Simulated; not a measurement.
# SiTe2 (model cell, started as fluorite): following an unstable mode

Aim: this structure of SiTe2 (model cell, started as fluorite) is to be tested for unstable modes, and one is followed downhill.

Program: an electronic-structure code. Level of theory: DFT PBEsol, scalar-relativistic, plane waves, PAW. Results are calculated unless marked as measured.

The structure was built from a prototype and need not be the compound's stable phase.

## 1. The structure

It takes space group Fm-3m (No. 225, cubic). Conventional cell: a = 6.835 Å, b = 6.835 Å, c = 6.835 Å, α = 90.00°, β = 90.00°, γ = 90.00°. Nearest to Si lie 8 Te at 2.96 Å. Te has 4 Si at 2.96 Å nearest. Farther neighbours and most contacts between anions are not listed.

## 2. Response at finite wavevector

The cell comes from relaxations at this level that are not shown. Stability and thermal properties need the whole zone. Linear response on a 4×4×4 q mesh gives force constants as far as a supercell of that size would.

input.yaml reads:

```yaml
crystal:
  lattice:
    - [0.0, 3.417725295, 3.417725295]
    - [3.417725295, 0.0, 3.417725295]
    - [3.417725295, 3.417725295, 0.0]
  atoms:
    - { symbol: Si, position: [0.0, 0.0, 0.0] }
    - { symbol: Te, position: [0.25, 0.25, 0.25] }
    - { symbol: Te, position: [0.75, 0.75, 0.75] }
kpoints:
  mp_grid: { grid: [12, 12, 12] }
hamiltonian:
  xc: pbesol
scf:
  occupations: { method: methfessel_paxton, width: 0.15 }
output:
  eigenvalues: true
phonons:
  method: dfpt
  qmesh: [4, 4, 4]
  temperatures: { t_max: 1000, t_step: 50 }
  qpath:
    path:
      - [[0.0, 0.0, 0.0], [0.5, 0.0, 0.5], [0.625, 0.25, 0.625]]
      - [[0.375, 0.375, 0.75], [0.0, 0.0, 0.0], [0.5, 0.5, 0.5], [0.5, 0.25, 0.75], [0.5, 0.0, 0.5]]
    npoints: 10
```

Command:

```
$ dft run input.yaml --threads 4 --pin off --max-ram 7168MiB --backend cpu --events-out ev --progress --plain --runs-dir out
```

Numbers of over 12 decimals in the logs are rounded to 6 here.

The log of the run:

```text
Warning: phonons: the dynamical matrix that this run interpolates holds no multipole term above the dipole-dipole one, and a site of this crystal is no centre of inversion, so its interpolated transverse optical and acoustic branches and sound speeds can stay off near Gamma, and the density of states and the thermodynamics with them. What a run solves at a wave vector of phonons.qpoints, Gamma apart, where the deck admits one, is free of this, and under fd what a larger phonons.supercell samples
Engine: dft, aarch64-unknown-linux-gnu
Pseudopotentials: kind: paw
Pseudopotential: Si, paw, valence charge 4, recommended cutoff 420 eV (normal), Si.paw
Pseudopotential: Te, paw, valence charge 16, recommended cutoff 420 eV (normal), Te.paw
Functional definition: PBEsol
  exchange = pbesol_x
  correlation = pbesol_c
Crystal: 3 atoms, lattice volume = 79.844 Å³
Basis set: ecut = 420 eV, 1471 PW (Γ), exchange–correlation on 72×72×72 points (8 copies of the dense FFT grid, shifted against one another)
Bands: 22, of which v1, the nominal top of the filled ones, is band 18 counted from 1 (17 counted from 0)
Symmetry: 48 space group operations
k-points: 72 of 1728
Non-local potential: Si, projectors of the file, l = 0: 2, l = 1: 2, l = 2: 2
Non-local potential: Te, projectors of the file, l = 0: 2, l = 1: 2, l = 2: 2, l = 3: 2
PAW form: soft (Blöchl's): semilocal exchange-correlation on the pseudo side does not see the compensation charge
PAW frozen core: Si, regenerated for the run's functional, and the local potential with it (the file was generated under x = pbe(κ = 0.804, μ = 0.219515), c = pbe(β = 0.066725))
PAW frozen core: Te, regenerated for the run's functional, and the local potential with it (the file was generated under x = pbe(κ = 0.804, μ = 0.219515), c = pbe(β = 0.066725))
PAW one-centre angular grid: Si, 110 points (default); XC on 64 Gauss nodes
PAW one-centre angular grid: Te, 590 points (default); XC on 64 Gauss nodes
Initial density: superposition of atomic densities (neutral atoms: chi_scale 0, normalization atom), corrected by the library's trained network
Initial wavefunctions: pseudopotential atomic-orbital guess
Functional: x = pbesol(κ = 0.804, μ = 0.123457), c = pbesol(β = 0.046)
SCF iter   1: F=—  HF=-14423.349042 eV  |F-HF|=—  |Δ(HF+E_count)|=         —  Δρ=2.50e-3  dr2=1.00e-2  ethr=1.77e-3  ⟨swp⟩=6.2  Hψ=7471  notcnv=0
preconditioner: auto → LDOS  [metal: Δε(μ)=0.018 eV  Ē_g=7.821 eV  σ=0.150 eV  W_gap=0.10  n_scr=14 (ndim 8)  ℏωp=16.6 eV  f_vac=0.027  D(μ)=2.50/eV (n_scr^D=14)  β→1.0]
SCF iter   2: F=—  HF=-14423.345882 eV  |F-HF|=—  |Δ(HF+E_count)|=   3.16e-3  S|Δr|=    0.00e0  Δρ=4.29e-4  dr2=8.46e-5  ethr=2.78e-5  ⟨swp⟩=2.0  Hψ=2722  notcnv=0
SCF iter   3: F=—  HF=-14423.345945 eV  |F-HF|=—  |Δ(HF+E_count)|=   6.26e-5  S|Δr|=    0.00e0  Δρ=7.86e-5  dr2=8.16e-6  ethr=2.35e-7  ⟨swp⟩=2.9  Hψ=2950  notcnv=0
SCF iter   4: F=—  HF=-14423.345941 eV  |F-HF|=—  |Δ(HF+E_count)|=   3.74e-6  S|Δr|=    0.00e0  Δρ=3.22e-5  dr2=6.66e-7  ethr=2.27e-8  ⟨swp⟩=2.0  Hψ=2879  notcnv=0
SCF iter   5: F=—  HF=-14423.345941 eV  |F-HF|=—  |Δ(HF+E_count)|=   6.44e-7  S|Δr|=    0.00e0  Δρ=6.83e-6  dr2=8.16e-8  ethr=1.85e-9  ⟨swp⟩=2.0  Hψ=2879  notcnv=0
SCF iter   6: F=—  HF=-14423.345941 eV  |F-HF|=—  |Δ(HF+E_count)|=   1.44e-8  S|Δr|=    0.00e0  Δρ=1.78e-6  dr2=4.13e-9  ethr=2.27e-10  ⟨swp⟩=2.1  Hψ=1988  notcnv=0
SCF iter   7: F=—  HF=-14423.345941 eV  |F-HF|=—  |Δ(HF+E_count)|=   1.36e-9  S|Δr|=    0.00e0  Δρ=1.83e-7  dr2=2.82e-11  ethr=1.15e-11  ⟨swp⟩=2.0  Hψ=2889  notcnv=0
SCF iter   8: F=-14423.345941 eV  HF=-14423.345941 eV  |F-HF|=3.64e-12  |Δ(HF+E_count)|=  1.82e-12  S|Δr|=    0.00e0  Δρ=1.54e-8  dr2=1.87e-13  ethr=1.00e-12  ⟨swp⟩=6.9  Hψ=8171  notcnv=0
SCF 1 converged in 8 iterations: F = -14423.345941 eV  dr2 = 1.87e-13
  greatest PAW one-centre occupation: 0.998 electrons in one spin orbital (limit 2), on the Te atom at site 2 (counted from 0), in its partial waves of l = 2
Initial density: read from a saved state, or passed on in memory by an earlier SCF of this step, an earlier step, the calling program or the single point that the run made first
iter 1 solved again at ethr=1.73e-7 eV; its pass at ethr=3.10e-3 eV (dr2=6.22e-5 eV) is discarded
SCF iter   1: F=—  HF=-14423.345939 eV  |F-HF|=—  |Δ(HF+E_count)|=         —  Δρ=5.06e-7  dr2=2.51e-10  ethr=1.73e-7  ⟨swp⟩=3.1  Hψ=11710  notcnv=0
eigensolver tolerance schedule: the retry pair's looser diagonalisation over-reported the residual by 248335.97 of it (diagonalisation noise at an unbounded share of the residual, at the tolerance the schedule requests for it); recorded, not acted on — ethr = c·dr2/N_el stays at c = 1.0e-1
preconditioner: auto → LDOS  [metal: Δε(μ)=0.023 eV  Ē_g=7.810 eV  σ=0.150 eV  W_gap=0.13  n_scr=14 (ndim 8)  ℏωp=16.6 eV  f_vac=0.026  D(μ)=2.50/eV (n_scr^D=14)  β→1.0]
SCF iter   2: F=—  HF=-14423.345941 eV  |F-HF|=—  |Δ(HF+E_count)|=   1.98e-6  S|Δr|=    0.00e0  Δρ=5.03e-7  dr2=2.14e-10  ethr=1.00e-12  ⟨swp⟩=4.0  Hψ=4685  notcnv=0
SCF iter   3: F=—  HF=-14423.345941 eV  |F-HF|=—  |Δ(HF+E_count)|=  3.46e-11  S|Δr|=    0.00e0  Δρ=2.55e-7  dr2=6.29e-11  ethr=1.00e-12  ⟨swp⟩=1.0  Hψ=1584  notcnv=0
SCF iter   4: F=—  HF=-14423.345941 eV  |F-HF|=—  |Δ(HF+E_count)|=  1.64e-11  S|Δr|=    0.00e0  Δρ=1.70e-7  dr2=2.80e-11  ethr=1.00e-12  ⟨swp⟩=1.0  Hψ=1584  notcnv=0
SCF iter   5: F=-14423.345941 eV  HF=-14423.345941 eV  |F-HF|=1.27e-11  |Δ(HF+E_count)|=  3.64e-12  S|Δr|=    0.00e0  Δρ=8.70e-8  dr2=7.57e-12  ethr=1.00e-12  ⟨swp⟩=1.7  Hψ=4242  notcnv=0
SCF 2 converged in 5 iterations: F = -14423.345941 eV  dr2 = 7.57e-12
phonons: the bands overlap, so this run is a metal and interpolates without the dipole-dipole term. If the crystal is really an insulator or semiconductor, its LO-TO splitting is missing
NSCF: frozen V_eff on 72 k-points
NSCF: frozen V_eff on 163 k-points
DFPT response loops at q = (0, 0, 0) (fractional): preconditioner auto → Kerker (q_TF=auto, 2.389 Å⁻¹) (partly filled bands, converged f_vac=0.026); β = 1.00, the filter's whole step (`scf.mixing.beta` (0.50) is not read by the response loops under this deck's `scf.mixing.preconditioner`; to damp them name `kerker` or `kerker_dos`, under which they read `scf.mixing.beta`, and type it under 1.00, their step now; both keys bind the ground state too); Broyden in place of MSR1
NSCF: frozen V_eff on 1872 k-points
DFPT response loops at q = (0, 0, 0.25) (fractional): mixed as the last ones told, above
NSCF: frozen V_eff on 952 k-points
DFPT response loops at q = (0, 0, -0.5) (fractional): mixed as the last ones told, above
NSCF: frozen V_eff on 1020 k-points
DFPT response loops at q = (0, 0.25, 0.25) (fractional): mixed as the last ones told, above
NSCF: frozen V_eff on 3456 k-points
DFPT response loops at q = (0, 0.25, -0.5) (fractional): mixed as the last ones told, above
phonons.qmesh, q = [0.0000, 0.2500, -0.5000]: its response loops start from zero, take more passes and end by a threshold: the memory limit or budget leaves too little room for the subspace of the ground state's own states beside the solves, or none could be made (phonons.method)
NSCF: frozen V_eff on 1872 k-points
DFPT response loops at q = (0, 0.25, -0.25) (fractional): mixed as the last ones told, above
NSCF: frozen V_eff on 560 k-points
DFPT response loops at q = (0, -0.5, -0.5) (fractional): mixed as the last ones told, above
NSCF: frozen V_eff on 1020 k-points
DFPT response loops at q = (0.25, -0.5, -0.25) (fractional): mixed as the last ones told, above
SCF converged after 8 iterations
Stability not checked: this state was not tested for a lower state beside it, because cold or Methfessel-Paxton smearing, or corrected tetrahedra, fill the levels in a way that the test cannot read (fill_not_monotonic; see scf.lower_state_search)
Free energy (F): -14423.345941 eV
Harris-Foulkes:  -14423.345941 eV  (|F-HF|=3.64e-12)
Internal energy: -14423.343183 eV  (E = F + TS)
E sigma→0 (E₀):  -14423.345252 eV
Entropy (-TS):   -0.002759 eV (-0.920 meV/atom)
Fermi energy:    9.450240 eV
--- Per-component energies (eV) ---
  E_band       = -490.167580
  E_kinetic    = 400.125350
  E_local      = -2540.305456  (includes V_loc(G=0)·N_el)
  E_nonlocal   = -589.861561
  E_hartree    = 1628.129879
  E_xc         = -301.748745
  E_vxc        = -255.386494  (∫ρ·V_xc dr)
  E_paw        = -9666.687931  (= ΣΔE_a)
  E_vpaw       = -760.998823  (= ΣTr[D̂ρ^β])
  E_aug_tail   = -0.000377  (compensation charges beyond the density's cutoff)
  E_ewald      = -3353.775532
  E_core_change = 0.781191  (= ΣΔE_core)
  E_smearing   = -0.002759  (= −TS)
  E_closure    = -0.000000  (closes the sum)
  Σ components = -14423.345941   (vs F -14423.345941, Δ=0.00e0)
--- Band table (eV; the first three rows and the last of 72) ---
  k-point 0: bands = [... 14 lower, 5.9681, 5.9681, 7.4647, 7.4647, 7.4647, 10.9338, 10.9338, 10.9338]
  k-point 1: bands = [... 14 lower, 5.9299, 5.9299, 7.4713, 7.4713, 8.0424, 10.8809, 10.8809, 10.8946]
  k-point 2: bands = [... 14 lower, 5.8441, 6.0665, 7.4412, 7.4412, 9.0251, 10.8846, 10.8846, 10.9617]
  k-point 71: bands = [... 14 lower, 6.3902, 6.3902, 8.3483, 10.5448, 10.9395, 11.0295, 13.0142, 13.0142]
--- Phonons (Γ-DFPT): 2 representative perturbations + reference (Σ response iterations 7) ---
  ASR residual: 3.122e-5 → 0.000e0 eV/Å²; symmetrization residual: 2.398e-6 eV/Å²
  ASR residual per site (eV/Å²): 6.62e-6 3.12e-5 3.12e-5
  Γ frequencies (cm⁻¹): 0.00 0.00 0.00 83.42 83.42 83.42 111.10 111.10 111.10
--- Phonons (arbitrary-q DFPT): 8 irreducible q on the 4×4×4 mesh ---
  q = [0.0000, 0.0000, 0.0000] (star 1, of the zone-centre solve; hermiticity 2.50e-6, symmetrization 1.17e-11): -0.00 0.00 0.00 83.42 83.42 83.42 111.10 111.10 111.10
  q = [0.0000, 0.0000, 0.2500] (star 8, 2 solved perturbations on 936 of 1728 k-point pairs; hermiticity 1.19e-6, symmetrization 4.14e-12): -26.97 -26.97 35.71 59.21 81.88 81.88 108.87 108.87 110.28
  q = [0.0000, 0.0000, -0.5000] (star 4, 2 solved perturbations on 476 of 1728 k-point pairs; hermiticity 1.80e-5, symmetrization 5.20e-11): -58.13 -17.95 -17.95 32.97 66.49 66.49 100.17 100.17 115.26
  q = [0.0000, 0.2500, 0.2500] (star 6, 4 solved perturbations in 1608 linear systems a pass and spin channel, the states on 510 of 1728 k-point pairs; hermiticity 8.43e-6, symmetrization 2.67e-12): -6.53 -6.53 36.10 39.71 66.88 66.88 90.27 110.43 110.43
  q = [0.0000, 0.2500, -0.5000] (star 24, 4 solved perturbations in 5328 linear systems a pass and spin channel, the states on 1728 of 1728 k-point pairs; hermiticity 1.84e-5, symmetrization 5.15e-12): -71.25 -32.45 21.72 45.60 51.89 87.13 103.31 106.27 115.82
  q = [0.0000, 0.2500, -0.2500] (star 12, 4 solved perturbations in 2892 linear systems a pass and spin channel, the states on 936 of 1728 k-point pairs; hermiticity 9.95e-6, symmetrization 2.21e-12): -44.57 -27.58 -18.35 -13.80 61.76 77.07 104.69 107.92 112.68
  q = [0.0000, -0.5000, -0.5000] (star 3, 4 solved perturbations in 886 linear systems a pass and spin channel, the states on 280 of 1728 k-point pairs; hermiticity 2.46e-6, symmetrization 1.18e-12): -85.35 -35.09 -35.09 39.12 39.12 95.17 95.25 95.25 99.28
  q = [0.2500, -0.5000, -0.2500] (star 6, 4 solved perturbations in 1544 linear systems a pass and spin channel, the states on 510 of 1728 k-point pairs; hermiticity 1.02e-5, symmetrization 1.65e-11): -73.19 -44.28 -44.28 29.75 35.16 87.69 98.97 98.97 100.82
  sum rule: each row above includes the acoustic sum rule's correction from the zone centre's row sums; it moved no ω² by more than (0.26 cm⁻¹)²
  mesh force constants: q→R imaginary residual 1.53e-17; ASR residual 3.122e-5 → 0.000e0 eV/Å²; symmetrization residual 6.661e-16 eV/Å²
  interpolated dispersion: 62 rows × 9 modes
  density of states and harmonic sums: on the 16×16×16 q-mesh, interpolated from the force constants of a 4×4×4 supercell (no non-analytic term)
  largest difference from the sums on the solved wave vectors: F 6.91e-2 eV, S 8.22e-5 and C_V 1.31e-5 eV/K
  zero-point energy: 0.031720 eV/cell   skipped modes (ω ≤ 0): 346, of them read as no rigid motion or as one in doubt: 343 (2.441e0 modes/cell left out, lowest -85.35 cm⁻¹)   left out of the sums: 2.71e-1 of the cell's modes: C_V's classical limit lies that fraction below 3 k_B per atom; for a crystal, a wire or a layer, F and S can be off by more, and a phonons.interpolated_qmesh denser along its periods is the remedy for the sampling
```

Elapsed: 19 min, on 4 threads of Arm Neoverse V2, shared host; peak memory 4.6 GiB.

The column dr2 measures how far the density is from self-consistency, as an energy; F and HF (Harris–Foulkes) agree once it is small.

Numbers from this step:

| Item | Value |
| --- | --- |
| volume per atom | 26.61 Å³ |
| gap on the k-mesh | 0 eV |
| sum-rule residual before enforcement | 3.12e-5 eV/Å² |
| lowest frequency on the path | -85.35 cm⁻¹ |
| point group | m-3m |
| highest frequency on the path or at a solved wavevector | 115.8 cm⁻¹ |
| highest optical mode at the zone centre (no LO-TO term) | 111.1 cm⁻¹ |
| lowest optical zone-centre mode | 83.42 cm⁻¹ |
| lowest mode on the q mesh (acoustic modes at Γ apart) | -85.35 cm⁻¹ |

Frequencies (cm⁻¹) solved at each irreducible wavevector; negative means imaginary. Frequencies by wavevector, by row:

```csv
q in reciprocal lattice units,star,mode 1,mode 2,mode 3,mode 4,mode 5,mode 6,mode 7,mode 8,mode 9
0 0 0,1,0,0,0,83.4,83.4,83.4,111.1,111.1,111.1
0 0 0.25,8,-27,-27,35.7,59.2,81.9,81.9,108.9,108.9,110.3
0 0 -0.5,4,-58.1,-17.9,-17.9,33,66.5,66.5,100.2,100.2,115.3
0 0.25 0.25,6,-6.5,-6.5,36.1,39.7,66.9,66.9,90.3,110.4,110.4
0 0.25 -0.5,24,-71.2,-32.5,21.7,45.6,51.9,87.1,103.3,106.3,115.8
0 0.25 -0.25,12,-44.6,-27.6,-18.4,-13.8,61.8,77.1,104.7,107.9,112.7
0 -0.5 -0.5,3,-85.3,-35.1,-35.1,39.1,39.1,95.2,95.2,95.2,99.3
0.25 -0.5 -0.25,6,-73.2,-44.3,-44.3,29.8,35.2,87.7,99,99,100.8
```

Interpolated from a 4×4×4 q mesh. Phonon branches along the path, in cm⁻¹:

```csv
point,branch 1,branch 2,branch 3,branch 4,branch 5,branch 6,branch 7,branch 8,branch 9
Γ,0,0,0,83,83,83,111,111,111
halfway,-6,-6,36,40,67,67,90,110,110
X,-85,-35,-35,39,39,95,95,95,99
halfway,-84,-30,-23,12,37,95,95,98,108
U,-78,-31,-14,25,35,96,97,98,115
jump to K,-78,-31,-14,25,35,96,97,98,115
halfway,-33,-19,-13,49,68,77,105,110,113
Γ,0,0,0,83,83,83,111,111,111
halfway,-27,-27,36,59,82,82,109,109,110
L,-58,-18,-18,33,66,66,100,100,115
halfway,-69,-38,10,48,53,85,101,110,111
W,-73,-44,-44,30,35,88,99,99,101
halfway,-81,-39,-28,-11,45,93,94,100,108
X,-85,-35,-35,39,39,95,95,95,99
```

The phonon branches as a text plot (rows in cm⁻¹):

```
    111 |********      **********************************   ***
    103 |  *     ******    *********          *******************
     94 |   *  ***  ********                           **  ******
     86 |*** **   **        *    ************         *  ****
     78 |  **    *           ** * ***    *   **      *
     69 |    ***               *****      *    **** *
     61 |    ** *            **  *         **      ***
     53 |                       *            **    * **
     44 |        ***        *              *   *  *    **   ****
     36 |      *    ********      **      * *   **      ****    *
     27 |                 **   * *  *    *               ***   *
     19 |    **  *       *  *     ** *                      *
     11 | ***   *      *         *  **  *           ***      *
      2 |** *     **                  **     *
     -6 |    ***        *  *            *
    -14 |                ** *** *    *   *       ***   *
    -23 |              **    ****   *     **  *** *           *
    -31 |           **** ****  *****        ***    *    *   *****
    -39 |       *                                   ****** *
    -48 |                    **                *          ****
    -56 |                                       ***
    -64 |        *          *                      ****
    -73 |         **       *                           *****
    -81 |           *******                                 *****
         Γ           X  U|K            Γ         L        W     X
```

Symmetry leaves 8 wavevectors to solve. The lowest mode among them, the acoustic zeros apart, lies at q = (0, -0.5, -0.5) and is imaginary, 85.3i cm⁻¹, so the energy falls along it.

## 3. The mode frozen in, largest atomic shift 0 Å

The mode followed lies at q = (0.25, -0.5, -0.25) with frequency 73.2i cm⁻¹, one of the unstable modes though not the softest. At small amplitude the distorted cell has space group no. 142 by a symmetry search on the positions. The undistorted cell that holds it gives the zero of energy on the same k mesh.

System of this step: SiTe2 (model cell, started as fluorite). The structure is cubic, space group Fm-3m (No. 225). The conventional cell has a = 6.835 Å, b = 6.835 Å, c = 6.835 Å, α = 90.00°, β = 90.00°, γ = 90.00°. Si has 8 Te at 2.96 Å nearest. Nearest to Te lie 4 Si at 2.96 Å. Farther neighbours and most contacts between anions are not listed.

input.yaml reads:

```yaml
crystal:
  lattice:
    - [0.0, 0.0, -6.83545059]
    - [6.83545059, 0.0, 0.0]
    - [3.417725295, -6.83545059, -3.417725295]
  atoms:
    - { symbol: Si, position: [0.5, 0.5, 0.0] }
    - { symbol: Si, position: [0.0, 0.0, 0.0] }
    - { symbol: Si, position: [0.25, 0.75, 0.5] }
    - { symbol: Si, position: [0.75, 0.25, 0.5] }
    - { symbol: Te, position: [0.625, 0.625, 0.25] }
    - { symbol: Te, position: [0.125, 0.125, 0.25] }
    - { symbol: Te, position: [0.375, 0.875, 0.75] }
    - { symbol: Te, position: [0.875, 0.375, 0.75] }
    - { symbol: Te, position: [0.375, 0.375, 0.75] }
    - { symbol: Te, position: [0.875, 0.875, 0.75] }
    - { symbol: Te, position: [0.125, 0.625, 0.25] }
    - { symbol: Te, position: [0.625, 0.125, 0.25] }
kpoints:
  mp_grid: { grid: [6, 6, 6] }
hamiltonian:
  xc: pbesol
scf:
  occupations: { method: methfessel_paxton, width: 0.15 }
output:
  forces: true
  stress: true
  eigenvalues: true
```

The log of the run:

```text
[...]
Crystal: 12 atoms, lattice volume = 319.375 Å³
Basis set: ecut = 420 eV, 6187 PW (Γ), exchange–correlation on 96×96×120 points (8 copies of the dense FFT grid, shifted against one another)
Bands: 87, of which v1, the nominal top of the filled ones, is band 72 counted from 1 (71 counted from 0)
Symmetry: 64 space group operations
[...]
k-points: 30 of 216
[...]
k-point 0: bands = [... 68 lower, 8.3476, 10.2301, 10.2301, 10.5460, 10.5460, 10.9343, 10.9343, 10.9344, ... 11 higher]
  k-point 1: bands = [... 68 lower, 7.9403, 10.0214, 10.0214, 10.4315, 10.4315, 10.4674, 10.8860, 11.1187, ... 11 higher]
  k-point 2: bands = [... 68 lower, 9.2653, 9.5325, 9.5325, 9.6114, 9.9786, 10.2857, 10.2857, 10.7084, ... 11 higher]
  k-point 29: bands = [... 68 lower, 7.8405, 7.8405, 8.9572, 8.9572, 9.7828, 9.7828, 10.2374, 10.2374, ... 11 higher]
[key lines of the parts left out:]
SCF converged after 6 iterations
Free energy (F): -57693.385075 eV
Fermi energy:    9.480453 eV
P = ⅓ Tr σ = -0.0238 GPa (-0.238 kbar)
```

Wall time 9.2 s (4 threads); peak memory 1.3 GiB; 36 s of CPU time.

This step gave:

```yaml
pressure: -0.02381 GPa
energy_from_the_undistorted_cell: 0 meV/atom
```

The run ends at a pressure of -0.02 GPa.

[end of part 1 of 2]

[Logs are printed without paths, hosts, clocks, repeated set-up lines and the standing remarks that a program may print on its own settings, such as how far it seeks lower states.]

[Hosts, paths, dates, database ids (printed as entryN), source tags and the programs' standing remarks are cut or masked in the printed files.]
